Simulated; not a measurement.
# Thickness series of a FeCo/CdF2/FeCo junction, part 2 of 9

How fast does the current through FeCo/CdF2/FeCo fall with each added layer? Both electrodes are FeCo B2(001) sqrt2 x sqrt2; the barrier is CdF2 fluorite(001) (Cd and Cd faces). In the first transport cell, after relaxation, the nearest pair of electrode and barrier is Fe–Cd at 2.91 Å, at a slant, at the lower face and Fe–Cd at 2.91 Å, at a slant, at the upper one. All share a net of side 3.882 Å, which strains the lower electrode by -3.4 % and the barrier by +0.0 %, against typed lattice constants near PBE's. The first steps treat the bulk electrodes alone.

PBE DFT, plane waves, PAW files (the session's first sound run).

So far. Step 3 (Relaxing the interfaces): The largest force component on a free atom ends at 0.0022 eV/Å. The work functions of the outer faces are 4.15 and 4.15 eV.

The structure was built from a prototype and need not be the compound's stable phase.

## (4) The open system: T(E)

This step: PBE DFT, plane waves, PAW files; ballistic transmission by layer matching between semi-infinite leads.

System of this step: FeCo/CdF2/FeCo. The cell holds 62 atoms: 28 Fe, 24 Co, 4 Cd and 6 F. Cell: a = 3.882 Å, b = 3.882 Å, c = 62.268 Å, α = 90.0°, β = 90.0°, γ = 90.0°. Regions: left electrode, 26 atoms (14 Fe and 12 Co); barrier, 10 atoms (4 Cd and 6 F); right electrode, 26 atoms (14 Fe and 12 Co). Vacuum lies along c.

The relaxed core is set between ideal electrode layers (this cell holds 7 atomic planes between the electrodes; where that differs from the relaxed slab, whole periods were copied in or cut out without a new relaxation), which the solver continues as semi-infinite leads. A wide energy window on a coarse mesh (10×10) shows where the Fermi level lies against the barrier's bands; the projected density of states shows how far the metals' states reach in.

File input.yaml:

```yaml
crystal:
  lattice:
    - [3.882, 0.0, 0.0]
    - [0.0, 3.882, 0.0]
    - [0.0, 0.0, 62.2682270055]
  atoms:
    - { symbol: Fe, position: [0.0, 0.0, 0.1124168832], spin: 2.4 }
    - { symbol: Fe, position: [0.5, 0.5, 0.1124168832], spin: 2.4 }
    - { symbol: Co, position: [0.5, 0.0, 0.1363453582], spin: 1.7 }
    - { symbol: Co, position: [0.0, 0.5, 0.1363453582], spin: 1.7 }
    - { symbol: Fe, position: [0.0, 0.0, 0.1602738332], spin: 2.4 }
    - { symbol: Fe, position: [0.5, 0.5, 0.1602738332], spin: 2.4 }
    - { symbol: Co, position: [0.5, 0.0, 0.1842023082], spin: 1.7 }
    - { symbol: Co, position: [0.0, 0.5, 0.1842023082], spin: 1.7 }
    - { symbol: Fe, position: [0.0, 0.0, 0.2081307832], spin: 2.4 }
    - { symbol: Fe, position: [0.5, 0.5, 0.2081307832], spin: 2.4 }
    - { symbol: Co, position: [0.5, 0.0, 0.2320592582], spin: 1.7 }
    - { symbol: Co, position: [0.0, 0.5, 0.2320592582], spin: 1.7 }
    - { symbol: Fe, position: [0.0, 0.0, 0.2559877332], spin: 2.4 }
    - { symbol: Fe, position: [0.5, 0.5, 0.2559877332], spin: 2.4 }
    - { symbol: Co, position: [0.5, 0.0, 0.2799162082], spin: 1.7 }
    - { symbol: Co, position: [0.0, 0.5, 0.2799162082], spin: 1.7 }
    - { symbol: Fe, position: [0.0, 0.0, 0.3038446832], spin: 2.4 }
    - { symbol: Fe, position: [0.5, 0.5, 0.3038446832], spin: 2.4 }
    - { symbol: Co, position: [0.5, 0.0, 0.3277731582], spin: 1.7 }
    - { symbol: Co, position: [0.0, 0.5, 0.3277731582], spin: 1.7 }
    - { symbol: Fe, position: [0.0, 0.0, 0.3517016332], spin: 2.4 }
    - { symbol: Fe, position: [0.5, 0.5, 0.3517016332], spin: 2.4 }
    - { symbol: Co, position: [0.5, 0.0, 0.3756301082], spin: 1.7 }
    - { symbol: Co, position: [0.0, 0.5, 0.3756301082], spin: 1.7 }
    - { symbol: Fe, position: [0.0, 0.0, 0.399177461], spin: 2.4 }
    - { symbol: Fe, position: [0.5, 0.5, 0.399177461], spin: 2.4 }
    - { symbol: Cd, position: [0.5, 0.0, 0.4340286206] }
    - { symbol: F, position: [0.0, 0.0, 0.4559256053] }
    - { symbol: F, position: [0.5, 0.5, 0.4559256053] }
    - { symbol: Cd, position: [0.0, 0.5, 0.478021266] }
    - { symbol: F, position: [0.0, 0.0, 0.4999999954] }
    - { symbol: F, position: [0.5, 0.5, 0.4999999954] }
    - { symbol: Cd, position: [0.5, 0.0, 0.5219787275] }
    - { symbol: F, position: [0.0, 0.0, 0.5440743852] }
    - { symbol: F, position: [0.5, 0.5, 0.5440743852] }
    - { symbol: Cd, position: [0.0, 0.5, 0.5659713732] }
    - { symbol: Fe, position: [0.5, 0.5, 0.6008225413], spin: 2.4 }
    - { symbol: Fe, position: [0.0, 0.0, 0.6008225413], spin: 2.4 }
    - { symbol: Co, position: [0.0, 0.5, 0.6243698918], spin: 1.7 }
    - { symbol: Co, position: [0.5, 0.0, 0.6243698918], spin: 1.7 }
    - { symbol: Fe, position: [0.5, 0.5, 0.6482983668], spin: 2.4 }
    - { symbol: Fe, position: [0.0, 0.0, 0.6482983668], spin: 2.4 }
    - { symbol: Co, position: [0.0, 0.5, 0.6722268418], spin: 1.7 }
    - { symbol: Co, position: [0.5, 0.0, 0.6722268418], spin: 1.7 }
    - { symbol: Fe, position: [0.5, 0.5, 0.6961553168], spin: 2.4 }
    - { symbol: Fe, position: [0.0, 0.0, 0.6961553168], spin: 2.4 }
    - { symbol: Co, position: [0.0, 0.5, 0.7200837918], spin: 1.7 }
    - { symbol: Co, position: [0.5, 0.0, 0.7200837918], spin: 1.7 }
    - { symbol: Fe, position: [0.5, 0.5, 0.7440122668], spin: 2.4 }
    - { symbol: Fe, position: [0.0, 0.0, 0.7440122668], spin: 2.4 }
    - { symbol: Co, position: [0.0, 0.5, 0.7679407418], spin: 1.7 }
    - { symbol: Co, position: [0.5, 0.0, 0.7679407418], spin: 1.7 }
    - { symbol: Fe, position: [0.5, 0.5, 0.7918692168], spin: 2.4 }
    - { symbol: Fe, position: [0.0, 0.0, 0.7918692168], spin: 2.4 }
    - { symbol: Co, position: [0.0, 0.5, 0.8157976918], spin: 1.7 }
    - { symbol: Co, position: [0.5, 0.0, 0.8157976918], spin: 1.7 }
    - { symbol: Fe, position: [0.5, 0.5, 0.8397261668], spin: 2.4 }
    - { symbol: Fe, position: [0.0, 0.0, 0.8397261668], spin: 2.4 }
    - { symbol: Co, position: [0.0, 0.5, 0.8636546418], spin: 1.7 }
    - { symbol: Co, position: [0.5, 0.0, 0.8636546418], spin: 1.7 }
    - { symbol: Fe, position: [0.5, 0.5, 0.8875831168], spin: 2.4 }
    - { symbol: Fe, position: [0.0, 0.0, 0.8875831168], spin: 2.4 }
magnetization:
  spin_polarized: true
kpoints:
  mp_grid: { grid: [8, 8, 1] }
scf:
  occupations: { method: fermi_dirac, width: 0.1 }
  max_iter: 150
hamiltonian:
  xc: pbe
output:
  transmission:
    kmesh: [10, 10]
    e_range: [-3, 3]
    de: 0.1
    leads: [[10, 14], [48, 52]]
  dos: { projected: true, e_range: [-6, 5], de: 0.05 }
  write_potential: true
  write_density: true
  volumetric_format: npy
  elf: true
```

Command:

```console
> dft run input.yaml --threads 8 --pin off --max-ram 40960MiB --backend cuda --events-out ev --progress --plain --runs-dir out
```

Numbers of over 12 decimals in the logs are rounded to 6 here.

The program printed:

```text
[...]
Crystal: 62 atoms, lattice volume = 938.377 Å³
Basis set: ecut = 420 eV, 18521 PW (Γ)
Bands: 652, of which v1, the nominal top of the filled ones, is band 489 counted from 1 (488 counted from 0)
Symmetry: 16 space group operations
[...]
k-points: 15 of 64
[...]
Starting moments: Σ|m| = 108 μB on 52 of 62 sites
[...]
SCF iter   1: F=—  HF=-286341.777446 eV  |F-HF|=—  |Δ(HF+E_count)|=         —  Δρ=9.95e-2 (↑3.66e-2 ↓9.95e-2)  dr2=1.89e2  dr2_m=2.99e1  M=121.500 μB ∫|m|=123.363 μB  β_m=0.30  ethr=3.10e-3  ⟨swp⟩=6.6  Hψ=78045  notcnv=0  defer=1211
[...]
SCF iter   6: F=—  HF=-286347.297382 eV  |F-HF|=—  |Δ(HF+E_count)|=   2.13e-1  Δρ=2.05e-3 (↑1.94e-3 ↓2.05e-3)  dr2=1.29e-1  dr2_m=1.77e-2  M=118.996 μB ∫|m|=125.400 μB  β_m=0.72  ethr=4.87e-5  ⟨swp⟩=2.1  Hψ=31737  notcnv=0  defer=2384
[...]
SCF iter  17: F=—  HF=-286347.409246 eV  |F-HF|=—  |Δ(HF+E_count)|=   1.34e-9  Δρ=2.07e-6 (↑7.42e-7 ↓2.07e-6)  dr2=2.08e-7  dr2_m=4.99e-9  M=118.685 μB ∫|m|=125.405 μB  β_m=0.57  ethr=1.05e-11  ⟨swp⟩=2.7  Hψ=34816  notcnv=0  defer=2384
[...]
SCF 1 converged in 19 iterations: F = -286347.409246 eV  dr2 = 6.61e-9
[...]
SCF converged after 19 iterations
[...]
--- Transmission ---
  basis      : 137 plane waves across, 59 finite elements along
  points     : 21, standing for a mesh of 10 x 10
  on the GPU : 21 up, 21 down of these points
  energies   : 61 from -3.000000 to 3.000000 eV about the Fermi level, 0.100000 eV apart; the leads are filled to 0.000000 eV, and channels, transmission and decay are at 0.000000 eV
  crystal 0  : Fe2Co2, at the sites [10, 14], period 2.9800 Å, over 17.88 Å; its Hamiltonian steps by up to 8.0 meV
    offset         : up to 0.0000 Å between an atom of the period and one for which it stands
    channels       : 1.930000e0 up, 1.750000e0 down
    conductance    : none, the energies end too early or step too widely for 300 K: set another output.transmission.e_range or a lower de, or, where they end at an eighth of basis.ecutwfc, a higher one
    slowest decay  : 0.1301 /Å at (0.4000, 0.1000)
[...]
channels       : 1.930000e0 up, 1.750000e0 down
[...]
slowest decay  : 0.1289 /Å at (0.4000, 0.1000)
  junction   : crystal 0 to crystal 1, 15.89 to 46.28 Å
    transmission   : 7.456703e-3 up, 1.648555e-4 down
[...]
```

Run time: 71 s. Hardware: 1 × NVIDIA GB200 with 8 threads of Arm Neoverse V2, shared host; peak memory 8.8 GiB; 7.2 min of CPU time.

The column dr2 measures how far the density is from self-consistency, as an energy; F and HF (Harris–Foulkes) agree once it is small.

Numbers from this step:

```
free energy                                : -286347.4092 eV
Fermi energy                               : 12.39 eV
magnetization                              : 118.7 μB
absolute magnetization                     : 125.4 μB
level to which the leads are filled        : 0 eV from the Fermi level
transmission at the Fermi level, spin up   : 0.007457
transmission at the Fermi level, spin down : 1.65e-4
potential step in the lower lead           : 8 meV
potential step in the upper lead           : 8 meV
```

Each spin. The transmission, zone mean by energy, zero at the Fermi level:

| energy (eV) | transmission, up | transmission, down |
| --- | --- | --- |
| -3.00 | 0.0640 | 7.4e-4 |
| -2.70 | 0.00763 | 2.4e-4 |
| -2.40 | 0.00622 | 5.5e-5 |
| -2.10 | 0.00183 | 0.0248 |
| -1.90 | 0.00120 | 0.00228 |
| -1.60 | 8.4e-4 | 0.0285 |
| -1.30 | 0.00235 | 0.0336 |
| -1.00 | 9.1e-4 | 0.00305 |
| -0.70 | 0.00117 | 0.00131 |
| -0.40 | 0.00268 | 2.1e-6 |
| -0.10 | 0.00557 | 3.3e-5 |
| 0.00 | 0.00746 | 1.6e-4 |
| 0.10 | 0.0102 | 4.3e-4 |
| 0.40 | 0.0304 | 0.00221 |
| 0.70 | 0.0761 | 0.00696 |
| 1.00 | 0.0996 | 0.0178 |
| 1.30 | 0.147 | 0.0161 |
| 1.60 | 0.139 | 0.0171 |
| 1.90 | 0.187 | 0.0491 |
| 2.10 | 0.234 | 0.107 |
| 2.40 | 0.269 | 0.260 |
| 2.70 | 0.336 | 0.341 |
| 3.00 | 0.410 | 0.394 |

Each spin. The open channels, zone mean by energy, zero at the Fermi level:

| energy (eV) | lower lead, up | upper lead, up | lower lead, down | upper lead, down |
| --- | --- | --- | --- | --- |
| -3.00 | 4.21 | 4.21 | 1.87 | 1.87 |
| -2.70 | 2.74 | 2.74 | 1.4 | 1.4 |
| -2.40 | 3.02 | 3.02 | 2.29 | 2.29 |
| -2.10 | 3.19 | 3.19 | 3.13 | 3.13 |
| -1.80 | 3.89 | 3.89 | 3.18 | 3.18 |
| -1.50 | 4.21 | 4.21 | 4.68 | 4.68 |
| -1.20 | 4.13 | 4.13 | 3.17 | 3.17 |
| -0.90 | 3.82 | 3.82 | 1.55 | 1.55 |
| -0.60 | 2.35 | 2.35 | 1.1 | 1.1 |
| -0.30 | 1.87 | 1.87 | 0.56 | 0.56 |
| 0.00 | 1.93 | 1.93 | 1.75 | 1.75 |
| 0.30 | 2.09 | 2.09 | 3.45 | 3.45 |
| 0.60 | 2.23 | 2.23 | 3.25 | 3.25 |
| 0.90 | 2.11 | 2.15 | 3.5 | 3.34 |
| 1.20 | 2.27 | 2.27 | 2.73 | 2.65 |
| 1.50 | 2.39 | 2.39 | 2.9 | 2.9 |
| 1.80 | 2.43 | 2.43 | 1.87 | 1.91 |
| 2.10 | 2.19 | 2.19 | 2.05 | 2.05 |
| 2.40 | 2.23 | 2.23 | 1.93 | 1.93 |
| 2.70 | 2.31 | 2.31 | 2.27 | 2.27 |
| 3.00 | 2.15 | 2.15 | 2.31 | 2.31 |

Transmission over k1 and k2. At 0.0000 eV from the Fermi level, spin up; zeros and values more than six decades under the largest are shown at that floor.

log10 of the mean of each cell; the least values stand at a floor. Values, 10 rows by 10 columns:
```
-4.4 -4.0 -4.0 -3.4 -3.4 -3.4 -3.4 -3.4 -4.0 -4.0
-4.0 -4.0 -3.3 -3.0 -2.9 -2.9 -2.9 -3.0 -3.3 -4.0
-4.0 -3.4 -3.0 -2.6 -2.1 -2.0 -2.1 -2.6 -3.0 -3.4
-4.0 -3.4 -2.9 -2.1 -1.5 -1.1 -1.5 -2.1 -2.9 -3.4
-4.1 -3.4 -2.9 -2.0 -1.1 -0.8 -1.1 -2.0 -2.9 -3.4
-4.0 -3.4 -2.9 -2.1 -1.5 -1.1 -1.5 -2.1 -2.9 -3.4
-4.0 -3.4 -3.0 -2.6 -2.1 -2.0 -2.1 -2.6 -3.0 -3.4
-4.0 -4.0 -3.3 -3.0 -2.9 -2.9 -2.9 -3.0 -3.3 -4.0
-4.4 -4.0 -4.0 -3.4 -3.4 -3.4 -3.4 -3.4 -4.0 -4.0
-6.8 -4.4 -4.0 -4.0 -4.0 -4.1 -4.0 -4.0 -4.0 -4.4
```
Columns: k1 (b1) from -0.5 to 0.4; rows upwards: k2 (b2) from -0.5 to 0.4.

Transmission over k1 and k2. At 0.0000 eV from the Fermi level, spin dn; zeros and values more than six decades under the largest are shown at that floor.

log10 of the mean of each cell; the least values stand at a floor. Values, 10 rows by 10 columns:
```
-5.9 -4.6 -3.8 -5.5 -8.7 -8.7 -8.7 -5.5 -3.8 -4.6
-7.0 -3.8 -4.3 -5.8 -8.7 -8.7 -8.7 -5.8 -4.3 -3.8
-8.7 -5.5 -5.8 -2.7 -3.8 -8.7 -3.8 -2.7 -5.8 -5.5
-8.7 -8.7 -8.7 -3.8 -2.8 -6.4 -2.8 -3.8 -8.7 -8.7
-8.7 -8.7 -8.7 -8.7 -6.4 -7.5 -6.4 -8.7 -8.7 -8.7
-8.7 -8.7 -8.7 -3.8 -2.8 -6.4 -2.8 -3.8 -8.7 -8.7
-8.7 -5.5 -5.8 -2.7 -3.8 -8.7 -3.8 -2.7 -5.8 -5.5
-7.0 -3.8 -4.3 -5.8 -8.7 -8.7 -8.7 -5.8 -4.3 -3.8
-5.9 -4.6 -3.8 -5.5 -8.7 -8.7 -8.7 -5.5 -3.8 -4.6
-7.2 -5.9 -7.0 -8.7 -8.7 -8.7 -8.7 -8.7 -7.0 -5.9
```
Columns: k1 (b1) from -0.5 to 0.4; rows upwards: k2 (b2) from -0.5 to 0.4.

Projected DOS an atom over height of the atomic layer and energy from the Fermi level. Layers: Fe2 Co2 Fe2 Co2 Fe2 Co2 Fe2 Co2 Fe2 Co2 Fe2 Co2 Fe2 Cd F2 Cd F2 Cd F2 Cd Fe2 Co2 Fe2 Co2 Fe2 Co2 Fe2 Co2 Fe2 Co2 Fe2 Co2 Fe2; projections on atoms miss part of the total, and the computed bands can run out at the top of the range; a column is the mean of 3 neighbouring layers, the last of those left over.

Ten even steps from '_' (0.00 states/eV) to '@' (3.16 states/eV), each cell a mean:
```
______________________
__________..__________
__________..__________
__________..__________
__________..__________
______________________
::::::::..__..::::::::
==--====..__..====--==
++======::__::======++
==--==--..__..--==--==
::........__........::
::--::--..__..--::--::
++++++**..__..**++++++
%%@@@@@@--__--@@@@@@%%
**##****::__::****##**
++------::__::------++
++****++::..::++****++
======================
----------::----------
::------::..::------::
..::::..::::::..::::..
________......________
```
Columns: height of the atomic layer (Å) from 8.49 to 53.8 (not evenly spaced); rows upwards: energy from the Fermi level (eV) from -6 to 5.

At the Fermi level the transmission is 0.0075 (up) and 1.6e-4 (down), as a zone mean for one spin on this coarse mesh. At the Fermi level the layers of this cell's barrier hold from 0.0018 to 0.082 states an eV and atom. In the worse lead the potential repeats within 8 meV, which the program lets pass.

(Continued in part 3 of 9.)

[Logs are printed without paths, hosts, clocks, repeated set-up lines and the standing remarks that a program may print on its own settings, such as how far it seeks lower states.]

[Hosts, paths, dates, database ids (printed as entryN), source tags and the programs' standing remarks are cut or masked in the printed files.]
